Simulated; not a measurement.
# What other settings do to the phonons of AlSi2 (built on the sites of a database entry of ScSi2), part 2 of 2

Wanted: the effect of changed and faulty phonon settings on AlSi2 (built on the sites of a database entry of ScSi2).

DFT RPBE, scalar-relativistic, plane waves, PAW.

So far, highest frequency on the path or at a solved wavevector (cm⁻¹): step 3 (response at finite wavevector) 374.

The structure was built from a prototype and need not be the compound's stable phase.

## (5) Test: Gaussian smearing 0.3 eV (continued)

Patterns of degenerate modes are one choice out of their space. The modes at Γ (shares of kinetic energy by element, %):

```
mode  frequency (cm⁻¹)  symmetry  Al %  Si %
   1               0.0  acoustic    32    68
   2               0.0  acoustic    32    68
   3               0.0  acoustic    32    68
   4              49.0       A2u    68    32
   5             140.8       B1g     0   100
   6             191.1       E1u    68    32
   7             191.1       E1u    68    32
   8             271.6       E2g     0   100
   9             271.6       E2g     0   100
```

With Gaussian smearing 0.3 eV the modes at Γ move by up to 8.3 cm⁻¹.

## (6) Test: Fermi-Dirac smearing 0.025 eV

The change under test: Fermi-Dirac smearing 0.025 eV. Smearing changes how the states near the Fermi level or the gap screen a displacement. Against the base run the input also has a 2×2×2 q mesh.

File input.yaml:

```yaml
crystal:
  lattice:
    - [4.4636803247, 0.0, 0.0]
    - [-2.2318401624, 3.8656605556, 0.0]
    - [0.0, 0.0, 2.6789809024]
  atoms:
    - { symbol: Al, position: [0.0, 0.0, 0.0] }
    - { symbol: Si, position: [0.3333333333, 0.6666666667, 0.5] }
    - { symbol: Si, position: [0.6666666667, 0.3333333333, 0.5] }
kpoints:
  mp_grid: { grid: [12, 12, 12] }
hamiltonian:
  xc: rpbe
scf:
  occupations: { method: fermi_dirac, width: 0.025 }
output:
  eigenvalues: true
phonons:
  method: dfpt
  qmesh: [2, 2, 2]
  temperatures: { t_max: 1000, t_step: 50 }
  qpath:
    path:
      - [[0.0, 0.0, 0.0], [0.5, 0.0, 0.0], [0.33333333, 0.33333333, 0.0], [0.0, 0.0, 0.0], [0.0, 0.0, 0.5], [0.5, 0.0, 0.5], [0.33333333, 0.33333333, 0.5], [0.0, 0.0, 0.5]]
      - [[0.5, 0.0, 0.5], [0.5, 0.0, 0.0]]
      - [[0.33333333, 0.33333333, 0.5], [0.33333333, 0.33333333, 0.0]]
    npoints: 10
```

Launch:

```console
> dft run input.yaml --threads 4 --pin off --max-ram 7168MiB --backend cpu --events-out ev --progress --plain --runs-dir out
```

Numbers of over 12 decimals in the logs are rounded to 6 here.

What it wrote:

```text
[...]
Crystal: 3 atoms, lattice volume = 46.226 Å³
Basis set: ecut = 420 eV, 927 PW (Γ), exchange–correlation on 60×60×36 points (8 copies of the dense FFT grid, shifted against one another)
Bands: 10, of which v1, the nominal top of the filled ones, is band 6 counted from 1 (5 counted from 0)
Symmetry: 24 space group operations
k-points: 133 of 1728
[...]
SCF iter   1: F=—  HF=-1817.365622 eV  |F-HF|=—  |Δ(HF+E_count)|=         —  Δρ=3.29e-3  dr2=6.19e-3  ethr=1.77e-3  ⟨swp⟩=5.9  Hψ=10082  notcnv=0
[...]
SCF iter   7: F=-1817.364524 eV  HF=-1817.364524 eV  |F-HF|=2.50e-12  |Δ(HF+E_count)|=  2.61e-10  Δρ=1.69e-7  dr2=6.65e-12  ethr=1.00e-12  ⟨swp⟩=4.6  Hψ=6149  notcnv=0
SCF 1 converged in 7 iterations: F = -1817.364524 eV  dr2 = 6.65e-12
[...]
SCF converged after 7 iterations
Free energy (F): -1817.364524 eV
[...]
Internal energy: -1817.362253 eV  (E = F + TS)
E sigma→0 (E₀):  -1817.363388 eV
Entropy (-TS):   -0.002271 eV (-0.757 meV/atom)
Fermi energy:    9.528536 eV
[...]
--- Band table (eV; the first three rows and the last of 133) ---
[...]
ASR residual: 1.814e-4 → 0.000e0 eV/Å²; symmetrization residual: 1.487e-7 eV/Å²
  ASR residual per site (eV/Å²): 1.81e-4 9.88e-5 9.88e-5
  Γ frequencies (cm⁻¹): 0.00 0.00 0.00 52.13 142.01 187.70 187.70 289.58 289.58
--- Phonons (arbitrary-q DFPT): 4 irreducible q on the 2×2×2 mesh ---
[...]
interpolated dispersion: 93 rows × 9 modes
[...]
```

Elapsed: 52 s, on 4 threads of Arm Neoverse V1, shared host; peak memory 0.65 GiB; 3.1 min of CPU time.

Numbers from this step:

```yaml
sum_rule_residual_before_enforcement: 1.81e-4 eV/Å²
lowest_frequency_on_the_path: -153.7 cm⁻¹
highest_frequency_on_the_path_or_at_a_solved_wavevector: 374.7 cm⁻¹
highest_optical_mode_at_the_zone_centre_no_lo_to_term: 289.6 cm⁻¹
lowest_optical_zone_centre_mode: 52.13 cm⁻¹
lowest_mode_on_the_q_mesh_acoustic_modes_at_gamma_apart: -153.7 cm⁻¹
```

Frequencies (cm⁻¹) solved at each irreducible wavevector; negative means imaginary. Frequencies by wavevector, by row:

```
q in reciprocal lattice units  star  mode 1  mode 2  mode 3  mode 4  mode 5  mode 6  mode 7  mode 8  mode 9
                        0 0 0     1       0       0       0    52.1     142   187.7   187.7   289.6   289.6
                     0 0 -0.5     1  -153.7    81.9    81.9   170.3   170.3     250   274.8   274.8   367.4
                     0 -0.5 0     3   -35.2    58.5    74.1    99.2   118.2   127.3   207.6     233   286.4
                  0 -0.5 -0.5     3   -55.6    90.9     144   148.2   150.2   158.3   225.4   250.1   372.1
```

Patterns of degenerate modes are one choice out of their space. The modes at Γ (shares of kinetic energy by element, %):

```
mode  frequency (cm⁻¹)  symmetry  Al %  Si %
   1               0.0  acoustic    32    68
   2               0.0  acoustic    32    68
   3               0.0  acoustic    32    68
   4              52.1       A2u    68    32
   5             142.0       B1g     0   100
   6             187.7       E1u    68    32
   7             187.7       E1u    68    32
   8             289.6       E2g     0   100
   9             289.6       E2g     0   100
```

With Fermi-Dirac smearing 0.025 eV the modes at Γ move by up to 9.7 cm⁻¹.

## (7) Results

| Item | Value |
| --- | --- |
| highest optical mode at the zone centre (no LO-TO term), base | 280 cm⁻¹ |
| lowest optical zone-centre mode, base | 46.8 cm⁻¹ |
| highest optical mode at the zone centre (no LO-TO term), Gaussian smearing 0.3 eV | 272 cm⁻¹ |
| lowest optical zone-centre mode, Gaussian smearing 0.3 eV | 49.0 cm⁻¹ |
| highest optical mode at the zone centre (no LO-TO term), Fermi-Dirac smearing 0.025 eV | 290 cm⁻¹ |
| lowest optical zone-centre mode, Fermi-Dirac smearing 0.025 eV | 52.1 cm⁻¹ |

What this shows: Of the tests that ran, the largest move (9.7 cm⁻¹) comes with Fermi-Dirac smearing 0.025 eV. With finite displacements in the unit cell alone the run was refused at the start: finite displacements without a supercell. With Gaussian smearing 0.3 eV the modes at Γ move by up to 8.3 cm⁻¹. With Fermi-Dirac smearing 0.025 eV the modes at Γ move by up to 9.7 cm⁻¹. The base run itself has imaginary modes: it ran to its end, but the structure is not a minimum. The q mesh stands for a supercell only 8.9 Å across, so branches between the solved wavevectors are rough. With no gap, or one that is small against the smearing, the frequencies hang on the k mesh and the smearing, most of all near Kohn anomalies. The phonon runs are without spin polarisation, although the cell has an odd electron count. The starting cell was built on a prototype and not taken from a measurement, so the phase need not exist. These are harmonic frequencies at zero temperature: anharmonic shifts, linewidths and thermal expansion are left out.

[Logs are printed without paths, hosts, clocks, repeated set-up lines and the standing remarks that a program may print on its own settings, such as how far it seeks lower states.]

[Hosts, paths, dates, database ids (printed as entryN), source tags and the programs' standing remarks are cut or masked in the printed files.]
